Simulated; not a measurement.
# Calculated records

**Work function of W(110): what the settings cost and change**

The cell holds 7 atoms: 7 W. Cell: a = 2.737 Å, b = 2.737 Å, c = 31.407 Å, α = 90.0°, β = 90.0°, γ = 70.5°. Vacuum lies along c.

```xyz
7
Lattice="2.2345 -1.5800 0.0000 2.2345 1.5800 0.0000 0.0000 0.0000 31.4067" Properties=species:S:1:pos:R:3
W     0.0000    0.0000    9.0000
W     2.2345    0.0000   11.2345
W     0.0000    0.0000   13.4689
W     2.2345    0.0000   15.7034
W     0.0000    0.0000   17.9378
W     2.2345    0.0000   20.1723
W     0.0000    0.0000   22.4067
```

```
method                                               : plane-wave DFT, PBE, built-in PAW (and 8 further levels or steps)
program                                              : unnamed code
settings of one run                                  : metal W, face 110, setting PBE, built-in PAW (420 eV)
cost                                                 : 11 runs, 50 min in all on 4 threads of Arm Neoverse N1, shared host (the runs of this entry)
notes                                                : The program’s warnings: xc potential rough in thin density. The ladder’s slabs use the tabulated experimental lattice constant (two decimals; a low-temperature value for the alkali metals).
work function, PBE, built-in PAW (420 eV)              : 4.900 eV
work function, LDA, built-in PAW (420 eV)              : 5.171 eV
work function, RPBE, built-in PAW (420 eV)             : 4.765 eV
work function, r2SCAN, built-in PAW (500 eV)           : 4.977 eV
work function, LDA, norm-conserving (952 eV)         : 5.173 eV
work function, PBE, all layers relaxed               : 4.839 eV
work function, PBE with spin-orbit coupling (420 eV) : 4.935 eV
```

PBE on the default files gives 4.90 eV, and the settings tried spread the value from 4.77 to 5.17 eV. At one geometry LDA lies 0.27 eV above PBE.

[Logs are printed without paths, hosts, clocks, repeated set-up lines and the standing remarks that a program may print on its own settings, such as how far it seeks lower states.]

[Hosts, paths, dates, database ids (printed as entryN), source tags and the programs' standing remarks are cut or masked in the printed files.]

[Maps of the electrostatic potential energy from the program leave out the sawtooth potential of an applied field or a dipole correction, so their vacuum need not be flat; planar profiles and work functions include it.]
